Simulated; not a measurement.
# KCl(001) slab, 2 layers: phonon inputs changed, part 2 of 2

Which inputs matter for the phonons of KCl(001) slab, 2 layers, and which break the run?

DFT PBE, scalar-relativistic, plane waves, PAW.

So far, highest frequency on the path or at a solved wavevector (cm⁻¹): step 3 (the dispersion) 179.

**4. Test: a key typed from memory**

The change under test: a key typed from memory. Against the base run the input also has no typed dielectric and Born tensors, no q mesh and a cap on SCF iterations.

input.yaml

```yaml
crystal:
  lattice:
    - [3.128737241, 3.128737241, 0.0]
    - [-3.128737241, 3.128737241, 0.0]
    - [0.0, 0.0, 30.09002742]
  atoms:
    - { symbol: Cl, position: [0.5, 0.5, 0.2146269265] }
    - { symbol: Cl, position: [0.0, 0.0, 0.3219295803] }
    - { symbol: K, position: [0.0, 0.0, 0.216636238] }
    - { symbol: K, position: [0.5, 0.5, 0.3199202687] }
  periodic: [true, true, false]
kpoints:
  mp_grid: { grid: [4, 4, 1] }
hamiltonian:
  xc: pbe
scf:
  occupations: { method: fixed }
  max_iter: 100
output:
  eigenvalues: true
phonons:
  method: dfpt
  eigenvector: [2, 2, 2]
```

Started as:

```
> dft run input.yaml --threads 8 --pin off --max-ram 14336MiB --backend cpu --events-out ev --progress --plain --runs-dir out
```

Numbers of over 12 decimals in the logs are rounded to 6 here.

The log of the run:

```text
Error: YAML parse error: error: line 23 column 3: unknown field `eigenvector`, expected one of method, supercell, amplitude, qpath, qmesh, interpolated_qmesh, qpoints, eigenvectors, temperatures, dr2_threshold, exx_dynamical_matrix_threshold, symmetry_images, mixed_precision, dielectric, raman, dynamical_quadrupoles, non_analytic_term, field_mesh, carrier_screening, isolated, response_accuracy, lo_to_directions, rigi [...]
  --> <input>:23:3
   |
21 | phonons:
22 |   method: dfpt
23 |   eigenvector: [2, 2, 2]
   |   ^ unknown field `eigenvector`, expected one of method, supercell, amplitude, qpath, qmesh, interpolated_qmesh, qpoints, eigenvectors, temperatures, dr2_threshold, exx_dynamical_matrix_threshold, symmetry_images, mixed_precision, dielectric, raman, dynamical_quadrupoles, non_analytic_term, field_mesh, carrier_screening, isolated, response_accuracy, lo_to_directions, rigid_motions, displaced_sites, displacement_patterns, masses, electron_phonon_deformation_potentials, third_order, lattice_thermal_conductivity, electrical_resistivity, superconductivity, electron_phonon_force_constants, electron_occupations, carrier_mobility, self_consistent, thermal_expansion, commensurate_couplings
```

Run time: 0.02 s. Hardware: 8 threads of AMD EPYC 9R45 (Zen 5), shared host; peak memory 0.03 GiB.

The input was rejected at the start.

The program's message: “Error: YAML parse error: error: line 23 column 3: unknown field `eigenvector`, expected one of method, supercell, amplitude, qpath, qmesh, interpolated_qmesh, qpoints, eigenvectors, temperatures, dr2_ …”

A key was misspelt on purpose.

**5. Test: Gaussian smearing 0.01 eV**

The change under test: Gaussian smearing 0.01 eV. Smearing changes how the states near the Fermi level or the gap screen a displacement. Against the base run the input also has no typed dielectric and Born tensors.

input.yaml, the sections that differ from step 4:

```yaml
scf:
  occupations: { method: gaussian, width: 0.01 }
phonons:
  method: dfpt
  qmesh: [2, 2, 1]
  temperatures: { t_max: 1000, t_step: 50 }
  qpath:
    path: [[0.0, 0.0, 0.0], [0.0, 0.5, 0.0], [0.5, 0.5, 0.0], [0.0, 0.0, 0.0]]
    npoints: 10
# crystal, kpoints, hamiltonian, output: as in step 4
```

The log of the run:

```text
[...]
Crystal: 4 atoms, lattice volume = 589.102 Å³
Basis set: ecut = 420 eV, 11637 PW (Γ), exchange–correlation on 60×60×432 points (8 copies of the dense FFT grid, shifted against one another)
Bands: 20, of which v1, the nominal top of the filled ones, is band 16 counted from 1 (15 counted from 0)
Symmetry: 16 space group operations
k-points: 6 of 16 (irreducible under 8 space group operations)
[...]
SCF iter   1: F=—  HF=-5242.166378 eV  |F-HF|=—  |Δ(HF+E_count)|=         —  Δρ=3.11e-4  dr2=1.07e-3  ethr=1.77e-3  ⟨swp⟩=11.3  Hψ=874  notcnv=0
[...]
SCF iter   8: F=-5242.167201 eV  HF=-5242.167201 eV  |F-HF|=9.09e-13  |Δ(HF+E_count)|=  1.76e-10  Δρ=1.88e-8  dr2=1.57e-12  ethr=1.00e-12  ⟨swp⟩=11.7  Hψ=771  notcnv=0
SCF 1 converged in 8 iterations: F = -5242.167201 eV  dr2 = 1.57e-12
[...]
WARN: eigensolver did not converge in 4 slots of this pass, the one above among them; of largest residual over every band (k=3): 1 band(s) unlocked (lowest unlocked band 19, counted from 0; max residual 5.78e-5 eV among the unlocked bands, 5.78e-5 eV over every band); of lowest unlocked band (k=0): band 19
[...]
SCF converged after 8 iterations
Free energy (F): -5242.167201 eV
[...]
Internal energy: -5242.167201 eV  (E = F + TS)
E sigma→0 (E₀):  -5242.167201 eV
Fermi energy:    -3.758334 eV
[...]
--- Band table (eV; the first three rows and the last of 6) ---
  k-point 0: bands = [... 12 lower, -6.3360, -6.3360, -6.2377, -6.2377, -1.2790 (-1.2791°), -0.7087 (-0.7095°), 0.1748, 0.4754]
  k-point 1: bands = [... 12 lower, -6.5225, -6.4279, -6.3745, -6.3616, -0.6118 (-0.6119°), -0.2521 (-0.2529°), 0.7233, 0.9593]
  k-point 2: bands = [... 12 lower, -6.4984, -6.4984, -6.4614, -6.4614, 0.7427, 0.7427, 1.0096, 1.0096]
  k-point 5: bands = [... 12 lower, -6.5432, -6.5432, -6.4051, -6.4051, 0.7303, 0.7303, 1.8179, 1.8179]
  ° read free of the cell's end (the report's vacuum.weakly_bound_levels)
[...]
ASR residual: 9.843e-5 → 0.000e0 eV/Å²; symmetrization residual: 2.172e-6 eV/Å²
[...]
ASR residual per site (eV/Å²): 3.84e-5 9.84e-5 7.88e-5 2.58e-5
[...]
--- Phonons (arbitrary-q DFPT): 3 irreducible q on the 2×2×1 mesh ---
[...]
interpolated dispersion: 31 rows × 12 modes
[...]
```

Elapsed: 21 s, on 8 threads; peak memory 1.9 GiB; 2.3 min of CPU time.

This step gave:

- sum-rule residual before enforcement: 9.84e-5 eV/Å²
- lowest frequency on the path: -9.548 cm⁻¹
- highest frequency on the path or at a solved wavevector: 161.5 cm⁻¹

Frequencies (cm⁻¹) solved at each irreducible wavevector; negative means imaginary. Frequencies by wavevector, by row:

| q in reciprocal lattice units | star | mode 1 | mode 2 | mode 3 | mode 4 | mode 10 | mode 11 | mode 12 |
| --- | --- | --- | --- | --- | --- | --- | --- | --- |
| 0 0 0 | 1 | 0 | 0 | 0 | 46.4 | 145.2 | 145.2 | 161.5 |
| 0 -0.5 0 | 2 | 56.9 | 56.9 | 99.3 | 99.3 | 140.3 | 155.5 | 155.5 |
| -0.5 -0.5 0 | 1 | 46 | 46 | 71.6 | 71.6 | 149.8 | 152.5 | 152.5 |

Without the LO-TO term. Patterns of degenerate modes are one choice out of their space. Modes at Γ, with each element's share of the kinetic energy:

```
mode  frequency (cm⁻¹)  symmetry  Cl %  K %
   1               0.0  acoustic    48   52
   2               0.0  acoustic    48   52
   3               0.0  acoustic    48   52
   4              46.4        Eg    47   53
   5              46.4        Eg    47   53
   6             102.5       A1g    14   86
   7             107.9       A1g    86   14
   8             143.5        Eu    52   48
   9             143.5        Eu    52   48
  10             145.2        Eg    53   47
  11             145.2        Eg    53   47
  12             161.5       A2u    52   48
```

With Gaussian smearing 0.01 eV the modes on the same q mesh, paired by rank, move by less than 0.1 cm⁻¹. The gap is many times the width, so the smearing changes the occupations by next to nothing.

**6. What came out**

```json
{"highest optical mode at the zone centre (no LO-TO term), base": "161 cm⁻¹", "lowest optical zone-centre mode, base": "46.4 cm⁻¹", "highest optical mode at the zone centre (no LO-TO term), Gaussian smearing 0.01 eV": "161 cm⁻¹", "lowest optical zone-centre mode, Gaussian smearing 0.01 eV": "46.4 cm⁻¹"}
```

What this shows: With a key typed from memory the run was refused at the start: a misspelt key. With Gaussian smearing 0.01 eV the modes on the same q mesh, paired by rank, move by less than 0.1 cm⁻¹. The gap is many times the width, so the smearing changes the occupations by next to nothing. The q mesh stands for a supercell only 8.8 Å across, so branches between the solved wavevectors are rough. In a sheet or slab the interpolated bending branch near Γ is rough, since the rotational sum rule isn't imposed. Dielectric tensors refer to the cell with its vacuum. The starting cell was built on a prototype and not taken from a measurement. These are harmonic frequencies at zero temperature: anharmonic shifts, linewidths and thermal expansion are left out.

[Logs are printed without paths, hosts, clocks, repeated set-up lines and the standing remarks that a program may print on its own settings, such as how far it seeks lower states.]

[Hosts, paths, dates, database ids (printed as entryN), source tags and the programs' standing remarks are cut or masked in the printed files.]
